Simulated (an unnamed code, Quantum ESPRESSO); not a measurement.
# Charging 1T-SrClBr, 1 layer, part 2 of 5

Aim: potential against charge for 1T-SrClBr, 1 layer facing a metal electrode, and the capacitance that follows.

Quantum ESPRESSO 7.5; plane-wave DFT, PBE, GBRV ultrasoft pseudopotentials; geometry by the unnamed code with PAW datasets.

So far: Starting point; Geometry from the unnamed code.

## 3. Self-consistent run: charge -0.0444 e a cell

ESM with bc3 puts vacuum below and a metal electrode at the cell's upper end, z = c/2, which holds the counter charge and sets the zero of potential. tot_charge counts missing electrons, so a negative value adds electrons. The energies and forces that the log prints for charged cells are not used here.

Level of this step: plane-wave DFT, PBE, GBRV ultrasoft pseudopotentials (Quantum ESPRESSO 7.5).

Input file q0.in:

```
&control
  prefix = 'q0'
  outdir = './out'
  pseudo_dir = './pseudo'
  calculation = 'scf'
  tprnfor = .true.
/
&system
  ibrav = 0
  nat = 3
  ntyp = 3
  ecutwfc = 40
  ecutrho = 200
  occupations = 'smearing'
  smearing = 'fd'
  degauss = 0.004
  assume_isolated = 'esm'
  esm_bc = 'bc3'
  tot_charge = -0.0444
/
&electrons
  conv_thr = 1e-08
  mixing_beta = 0.4
  electron_maxstep = 120
  mixing_mode = 'local-TF'
/
ATOMIC_SPECIES
  Br  79.9040  br_pbe_v1.4.uspp.F.UPF
  Sr  87.6200  sr_pbe_v1.uspp.F.UPF
  Cl  35.4500  cl_pbe_v1.4.uspp.F.UPF
CELL_PARAMETERS angstrom
  4.51668594109104 -0.00000000000000 0.00000000000000
  -2.25834297054552 3.91156476590087 0.00000000000000
  0.00000000000000 0.00000000000000 19.57012226010000
ATOMIC_POSITIONS crystal
  Br  0.666666666667 0.333333333333 0.026306334614
  Sr  -0.000000000000 0.000000000000 0.108905622455
  Cl  0.333333333333 0.666666666667 0.178086869825
K_POINTS automatic
  24 24 1 0 0 0
```

Started as:

```
$ OMP_NUM_THREADS=1 mpirun -n 4 pw.x -nk 4 -in q0.in > q0.out
```

What it wrote:

```text
Program PWSCF v.7.5 starts
[citation notice left out]

     Parallel version (MPI & OpenMP), running on       4 processor cores
     Number of MPI processes:                 4
     Threads/MPI process:                     1

     MPI processes distributed on     1 nodes
[...]
Current dimensions of program PWSCF are:
     Max number of different atomic species (ntypx) = 10
     Max number of k-points (npk) =  40000
     Max angular momentum in pseudopotentials (lmaxx) =  4
     Message from routine setup:
     using ibrav=0 with symmetry is DISCOURAGED, use correct ibrav instead

     K-points division:     npool     =       4
     Subspace diagonalization in iterative solution of the eigenvalue problem:
     a serial algorithm will be used

     G-vector sticks info
     --------------------
     sticks:   dense  smooth     PW     G-vecs:    dense   smooth      PW
     Sum        1003     805    241               111377    79841   12501

     Using Slab Decomposition

     bravais-lattice index     =            0
     lattice parameter (alat)  =       8.5353  a.u.
     unit-cell volume          =    2333.2462 (a.u.)^3
     number of atoms/cell      =            3
     number of atomic types    =            3
     number of electrons       =        24.04
     number of Kohn-Sham states=           16
     kinetic-energy cutoff     =      40.0000  Ry
     charge density cutoff     =     200.0000  Ry
     scf convergence threshold =      1.0E-08
     mixing beta               =       0.4000
     number of iterations used =            8  local-TF  mixing
     Exchange-correlation=  SLA  PW   PBX  PBC
                           (   1   4   3   4   0   0   0)

     Effective Screening Medium Method
     =================================
     Boundary Conditions: Vacuum-Slab-Metal
     total charge in unit cell        =  -0.0444
     grid points for fit at edges     =        4

     celldm(1)=   8.535299  celldm(2)=   0.000000  celldm(3)=   0.000000
     celldm(4)=   0.000000  celldm(5)=   0.000000  celldm(6)=   0.000000

     crystal axes: (cart. coord. in units of alat)
               a(1) = (   1.000000  -0.000000   0.000000 )
               a(2) = (  -0.500000   0.866025   0.000000 )
               a(3) = (   0.000000   0.000000   4.332850 )

     reciprocal axes: (cart. coord. in units 2 pi/alat)
               b(1) = (  1.000000  0.577350 -0.000000 )
               b(2) = (  0.000000  1.154701 -0.000000 )
               b(3) = ( -0.000000 -0.000000  0.230795 )

     PseudoPot. # 1 for Br read from file:
     ./pseudo/br_pbe_v1.4.uspp.F.UPF
     Pseudo is Ultrasoft + core correction, Zval =  7.0
     Generated by new atomic code, or converted to UPF format
     Using radial grid of  879 points,  6 beta functions with:
                l(1) =   0
                l(2) =   0
                l(3) =   1
                l(4) =   1
                l(5) =   2
                l(6) =   2
     Q(r) pseudized with  8 coefficients,  rinner =    1.100   1.100   1.100
                                                       1.100   1.100

     PseudoPot. # 2 for Sr read from file:
     ./pseudo/sr_pbe_v1.uspp.F.UPF
     Pseudo is Ultrasoft + core correction, Zval = 10.0
     Generated by new atomic code, or converted to UPF format
     Using radial grid of  883 points,  6 beta functions with:
                l(1) =   0
                l(2) =   0
                l(3) =   1
                l(4) =   1
                l(5) =   2
                l(6) =   2
     Q(r) pseudized with  6 coefficients,  rinner =    1.400   1.400   1.400
                                                       1.400   1.400

     PseudoPot. # 3 for Cl read from file:
     ./pseudo/cl_pbe_v1.4.uspp.F.UPF
     Pseudo is Ultrasoft + core correction, Zval =  7.0
     Generated by new atomic code, or converted to UPF format
     Using radial grid of  909 points,  6 beta functions with:
                l(1) =   0
                l(2) =   0
                l(3) =   1
                l(4) =   1
                l(5) =   2
                l(6) =   2
     Q(r) pseudized with  8 coefficients,  rinner =    1.300   1.300   1.300
                                                       1.300   1.300

     atomic species   valence    mass     pseudopotential
     Br                7.00    79.90400     Br( 1.00)
     Sr               10.00    87.62000     Sr( 1.00)
     Cl                7.00    35.45000     Cl( 1.00)

      6 Sym. Ops. (no inversion) found

   Cartesian axes

     site n.     atom                  positions (alat units)
         1        Br     tau(   1) = (   0.5000000   0.2886751   0.1139814  )
         2        Sr     tau(   2) = (   0.0000000   0.0000000   0.4718717  )
         3        Cl     tau(   3) = (  -0.0000000   0.5773503   0.7716237  )

     number of k points=    61  Fermi-Dirac smearing, width (Ry)=  0.0040
                       cart. coord. in units 2pi/alat
        k(    1) = (   0.0000000   0.0000000   0.0000000), wk =   0.0034722
        k(    2) = (   0.0000000   0.0481125   0.0000000), wk =   0.0208333
        k(    3) = (   0.0000000   0.0962250   0.0000000), wk =   0.0208333
        k(    4) = (   0.0000000   0.1443376   0.0000000), wk =   0.0208333
        k(    5) = (   0.0000000   0.1924501   0.0000000), wk =   0.0208333
        k(    6) = (   0.0000000   0.2405626   0.0000000), wk =   0.0208333
        k(    7) = (   0.0000000   0.2886751   0.0000000), wk =   0.0208333
        k(    8) = (   0.0000000   0.3367877   0.0000000), wk =   0.0208333
        k(    9) = (   0.0000000   0.3849002   0.0000000), wk =   0.0208333
        k(   10) = (   0.0000000   0.4330127   0.0000000), wk =   0.0208333
[...]
k(   61) = (   0.3333333   0.5773503   0.0000000), wk =   0.0069444

     Dense  grid:   111377 G-vectors     FFT dimensions: (  40,  40, 180)

     Smooth grid:    79841 G-vectors     FFT dimensions: (  36,  36, 150)

     Initial potential from superposition of free atoms

     starting charge      23.9663, renormalised to      24.0444

     negative rho (up, down):  8.010E-02 0.000E+00
     Starting wfcs are   21 randomized atomic wfcs

     Self-consistent Calculation

     iteration #  1     ecut=    40.00 Ry     beta= 0.40
     Davidson diagonalization with overlap
     ethr =  1.00E-02,  avg # of iterations =  2.1

[...]
c_bands:  1 eigenvalues not converged
     c_bands:  1 eigenvalues not converged
     c_bands:  1 eigenvalues not converged
     c_bands:  1 eigenvalues not converged
     c_bands:  1 eigenvalues not converged
     c_bands:  1 eigenvalues not converged
[...]
negative rho (up, down):  8.198E-02 0.000E+00

[...]
total energy              =    -150.79318878 Ry
     estimated scf accuracy    <       0.00021222 Ry

     iteration # 12     ecut=    40.00 Ry     beta= 0.40
[...]
c_bands:  2 eigenvalues not converged
     c_bands:  1 eigenvalues not converged
     c_bands:  1 eigenvalues not converged
     c_bands:  1 eigenvalues not converged
     c_bands:  3 eigenvalues not converged
     c_bands:  1 eigenvalues not converged
     c_bands:  1 eigenvalues not converged
     c_bands:  1 eigenvalues not converged
[...]
negative rho (up, down):  8.185E-02 0.000E+00

[...]
total energy              =    -150.79274593 Ry
     estimated scf accuracy    <       0.00143854 Ry

     iteration # 13     ecut=    40.00 Ry     beta= 0.40
[...]
c_bands:  1 eigenvalues not converged
     c_bands:  1 eigenvalues not converged
[...]
negative rho (up, down):  8.170E-02 0.000E+00

[...]
total energy              =    -150.79335312 Ry
     estimated scf accuracy    <       0.00021240 Ry

     iteration # 14     ecut=    40.00 Ry     beta= 0.40
[...]
c_bands:  2 eigenvalues not converged
     c_bands:  1 eigenvalues not converged
[...]
negative rho (up, down):  8.152E-02 0.000E+00

[...]
total energy              =    -150.79325550 Ry
     estimated scf accuracy    <       0.00015456 Ry

[...]
iteration # 19     ecut=    40.00 Ry     beta= 0.40
[...]
c_bands:  1 eigenvalues not converged
     c_bands:  1 eigenvalues not converged
     c_bands:  1 eigenvalues not converged
     c_bands:  1 eigenvalues not converged
     c_bands:  1 eigenvalues not converged
     c_bands:  1 eigenvalues not converged
     c_bands:  1 eigenvalues not converged
[...]
negative rho (up, down):  8.171E-02 0.000E+00

[...]
total energy              =    -150.79309081 Ry
     estimated scf accuracy    <       0.00000481 Ry

     iteration # 20     ecut=    40.00 Ry     beta= 0.40
[...]
negative rho (up, down):  8.169E-02 0.000E+00

[...]
total energy              =    -150.79302874 Ry
     estimated scf accuracy    <       0.00000164 Ry

     iteration # 21     ecut=    40.00 Ry     beta= 0.40
[...]
c_bands:  1 eigenvalues not converged
     c_bands:  1 eigenvalues not converged
     c_bands:  1 eigenvalues not converged
     c_bands:  1 eigenvalues not converged
     c_bands:  1 eigenvalues not converged
     c_bands:  1 eigenvalues not converged
[...]
negative rho (up, down):  8.172E-02 0.000E+00

[...]
total energy              =    -150.79306474 Ry
     estimated scf accuracy    <       0.00000094 Ry

     iteration # 22     ecut=    40.00 Ry     beta= 0.40
[...]
negative rho (up, down):  8.173E-02 0.000E+00

[...]
total energy              =    -150.79308905 Ry
     estimated scf accuracy    <       0.00000019 Ry

     iteration # 23     ecut=    40.00 Ry     beta= 0.40
[...]
c_bands:  1 eigenvalues not converged
     c_bands:  1 eigenvalues not converged
     c_bands:  1 eigenvalues not converged
     c_bands:  1 eigenvalues not converged
     c_bands:  1 eigenvalues not converged
     c_bands:  1 eigenvalues not converged
[...]
negative rho (up, down):  8.171E-02 0.000E+00

[...]
total energy              =    -150.79306065 Ry
     estimated scf accuracy    <       0.00000089 Ry

     iteration # 24     ecut=    40.00 Ry     beta= 0.40
[...]
c_bands:  1 eigenvalues not converged
     c_bands:  1 eigenvalues not converged
     c_bands:  1 eigenvalues not converged
     c_bands:  1 eigenvalues not converged
     c_bands:  1 eigenvalues not converged
[...]
negative rho (up, down):  8.170E-02 0.000E+00

[...]
total energy              =    -150.79306003 Ry
     estimated scf accuracy    <       0.00000004 Ry

     iteration # 25     ecut=    40.00 Ry     beta= 0.40
[...]
c_bands:  1 eigenvalues not converged
[...]
negative rho (up, down):  8.170E-02 0.000E+00

[...]
total energy              =    -150.79306541 Ry
     estimated scf accuracy    <       0.00000001 Ry

     iteration # 26     ecut=    40.00 Ry     beta= 0.40
[...]
c_bands:  1 eigenvalues not converged
     c_bands:  2 eigenvalues not converged
[...]
negative rho (up, down):  8.170E-02 0.000E+00

[...]
End of self-consistent calculation

          k = 0.0000 0.0000 0.0000 ( 10017 PWs)   bands (ev):

   -37.9964 -20.1933 -19.9715 -19.9715 -17.9901 -17.2259  -6.6863  -6.4728
    -6.4728  -5.3500  -5.2153  -5.2153  -0.1118   0.6755   1.2082   1.2082

          k = 0.0000 0.0481 0.0000 ( 10007 PWs)   bands (ev):

   -37.9963 -20.1914 -19.9778 -19.9721 -17.9840 -17.2271  -6.6821  -6.4797
    -6.4706  -5.3474  -5.2311  -5.2202  -0.0790   0.6967   1.1756   1.2280

          k = 0.0000 0.0962 0.0000 (  9977 PWs)   bands (ev):

   -37.9960 -20.1857 -19.9958 -19.9737 -17.9671 -17.2303  -6.6707  -6.4983
    -6.4645  -5.3546  -5.2623  -5.2345   0.0140   0.7593   1.1044   1.2867

          k = 0.0000 0.1443 0.0000 (  9991 PWs)   bands (ev):

   -37.9955 -20.1770 -20.0232 -19.9762 -17.9420 -17.2342  -6.6578  -6.5211
    -6.4548  -5.4105  -5.2657  -5.2566   0.1521   0.8472   1.0479   1.3817

          k = 0.0000 0.1925 0.0000 (  9995 PWs)   bands (ev):

   -37.9948 -20.1670 -20.0561 -19.9794 -17.9132 -17.2370  -6.6564  -6.5338
    -6.4425  -5.4981  -5.2847  -5.2516   0.3154   0.8711   1.1208   1.5083

          k = 0.0000 0.2406 0.0000 ( 10005 PWs)   bands (ev):

   -37.9941 -20.1606 -20.0872 -19.9832 -17.8852 -17.2366  -6.6800  -6.5240
    -6.4287  -5.5873  -5.3160  -5.2415   0.4760   0.8419   1.3150   1.6614

[...]
the Fermi energy is    -0.0117 ev

!    total energy              =    -150.79306676 Ry
     estimated scf accuracy    <          5.8E-09 Ry
     smearing contrib. (-TS)   =      -0.00025579 Ry
     internal energy E=F+TS    =    -150.79281098 Ry

     The total energy is F=E-TS. E is the sum of the following terms:
     one-electron contribution =   -3070.71421341 Ry
     hartree contribution      =    1536.84019636 Ry
     xc contribution           =     -53.94666975 Ry
     ewald contribution        =    1437.02787583 Ry

     convergence has been achieved in  26 iterations

     negative rho (up, down):  8.170E-02 0.000E+00

     Forces acting on atoms (cartesian axes, Ry/au):

     atom    1 type  1   force =     0.00000000    0.00000000    0.00055194
     atom    2 type  2   force =     0.00000000    0.00000000   -0.00375254
     atom    3 type  3   force =     0.00000000    0.00000000    0.00330297

     Total force =     0.005029     Total SCF correction =     0.000178

[...]
=------------------------------------------------------------------------------=
   JOB DONE.
=------------------------------------------------------------------------------=
[...]
```

Hardware: 4 MPI ranks of Arm Neoverse V2, shared host.

The run finished, but its numbers are not taken as the system's. The fault: added electrons spill across the gap towards the electrode.

## 4. Ground state: charge -0.0222 e

The charge is stepped; where the run before has converged, its density is the start.

q1.in is the input of step 3 with these lines changed:

```diff
@@ -1,3 +1,3 @@
 &control
-  prefix = 'q0'
+  prefix = 'q1'
   outdir = './out'
@@ -18,3 +18,3 @@
   esm_bc = 'bc3'
-  tot_charge = -0.0444
+  tot_charge = -0.0222
 /
@@ -25,2 +25,3 @@
   mixing_mode = 'local-TF'
+  startingpot = 'file'
 /
```

Started as:

```
$ cp -r out/q0.save out/q1.save
$ OMP_NUM_THREADS=1 mpirun -n 4 pw.x -nk 4 -in q1.in > q1.out
```

What it wrote:

```text
[banner, memory and clock lines left out]
Program PWSCF v.7.5 starts
[...]
Message from routine setup:
[...]
number of electrons       =        24.02
     number of Kohn-Sham states=           16
     kinetic-energy cutoff     =      40.0000  Ry
     charge density cutoff     =     200.0000  Ry
[...]
number of k points=    61  Fermi-Dirac smearing, width (Ry)=  0.0040
[...]
Dense  grid:   111377 G-vectors     FFT dimensions: (  40,  40, 180)
[...]
The initial density is read from file :
[...]
negative rho (up, down):  8.162E-02 0.000E+00
     Starting wfcs are   21 randomized atomic wfcs
[...]
negative rho (up, down):  8.173E-02 0.000E+00
[...]
estimated scf accuracy    <       0.00181087 Ry
[...]
negative rho (up, down):  8.209E-02 0.000E+00
[...]
estimated scf accuracy    <       0.00139057 Ry
[...]
negative rho (up, down):  8.170E-02 0.000E+00
[...]
estimated scf accuracy    <       0.00042681 Ry
[...]
negative rho (up, down):  8.146E-02 0.000E+00
[...]
estimated scf accuracy    <       0.00027371 Ry
[...]
negative rho (up, down):  8.172E-02 0.000E+00
[...]
estimated scf accuracy    <       0.00017559 Ry
[...]
negative rho (up, down):  8.172E-02 0.000E+00
[...]
estimated scf accuracy    <       0.00004761 Ry
[...]
negative rho (up, down):  8.172E-02 0.000E+00
[...]
estimated scf accuracy    <       0.00006090 Ry
[...]
negative rho (up, down):  8.160E-02 0.000E+00
[...]
estimated scf accuracy    <       0.00006325 Ry
[...]
negative rho (up, down):  8.156E-02 0.000E+00
[...]
estimated scf accuracy    <       0.00002560 Ry
[...]
negative rho (up, down):  8.188E-02 0.000E+00
[...]
estimated scf accuracy    <       0.00037666 Ry
[...]
negative rho (up, down):  8.197E-02 0.000E+00
[...]
estimated scf accuracy    <       0.00004583 Ry
[...]
negative rho (up, down):  8.194E-02 0.000E+00
[...]
estimated scf accuracy    <       0.00041719 Ry
[...]
negative rho (up, down):  8.179E-02 0.000E+00
[...]
estimated scf accuracy    <       0.00034642 Ry
[...]
negative rho (up, down):  8.179E-02 0.000E+00
[...]
estimated scf accuracy    <       0.00007360 Ry
[...]
negative rho (up, down):  8.164E-02 0.000E+00
[...]
estimated scf accuracy    <       0.00006879 Ry
[...]
negative rho (up, down):  8.164E-02 0.000E+00
[...]
estimated scf accuracy    <       0.00002046 Ry
[...]
negative rho (up, down):  8.168E-02 0.000E+00
[...]
estimated scf accuracy    <       0.00001152 Ry
[...]
negative rho (up, down):  8.166E-02 0.000E+00
[...]
estimated scf accuracy    <       0.00000336 Ry
[...]
negative rho (up, down):  8.166E-02 0.000E+00
[...]
estimated scf accuracy    <       0.00000254 Ry
[...]
negative rho (up, down):  8.167E-02 0.000E+00
[...]
estimated scf accuracy    <       0.00000041 Ry
[...]
negative rho (up, down):  8.169E-02 0.000E+00
[...]
estimated scf accuracy    <       0.00000049 Ry
[...]
negative rho (up, down):  8.169E-02 0.000E+00
[...]
estimated scf accuracy    <       0.00000010 Ry
[...]
negative rho (up, down):  8.170E-02 0.000E+00
[...]
estimated scf accuracy    <       0.00000065 Ry
[...]
negative rho (up, down):  8.170E-02 0.000E+00
[...]
estimated scf accuracy    <       0.00000002 Ry
[...]
negative rho (up, down):  8.170E-02 0.000E+00
[...]
estimated scf accuracy    <       0.00000004 Ry
[...]
negative rho (up, down):  8.169E-02 0.000E+00
[...]
the Fermi energy is    -0.9473 ev
!    total energy              =    -150.79141304 Ry
     estimated scf accuracy    <          4.8E-09 Ry
     smearing contrib. (-TS)   =      -0.00017537 Ry
     internal energy E=F+TS    =    -150.79123767 Ry
[...]
one-electron contribution =   -3068.98818629 Ry
     hartree contribution      =    1535.11124782 Ry
     xc contribution           =     -53.94217503 Ry
     ewald contribution        =    1437.02787583 Ry
     convergence has been achieved in  26 iterations
     negative rho (up, down):  8.169E-02 0.000E+00
[...]
Total force =     0.003315     Total SCF correction =     0.000307
[...]
```

Numbers from this step:

| Property | Result |
| --- | --- |
| Fermi energy | -0.9473 eV |
| vacuum line at the lower end of the cell, over the Fermi level | 2.626 eV |
| slope of the potential above | -0.2270 eV/Å |
| vacuum line at the upper end of the cell, over the Fermi level | 0.9476 eV |

(Continued in part 3 of 5.)

[Logs are printed without paths, hosts, clocks, repeated set-up lines and the standing remarks that a program may print on its own settings, such as how far it seeks lower states.]

[Hosts, paths, dates, database ids (printed as entryN), source tags and the programs' standing remarks are cut or masked in the printed files.]

[Maps of the electrostatic potential energy from the unnamed code leave out the sawtooth potential of an applied field or a dipole correction, so their vacuum need not be flat; planar profiles and work functions include it.]
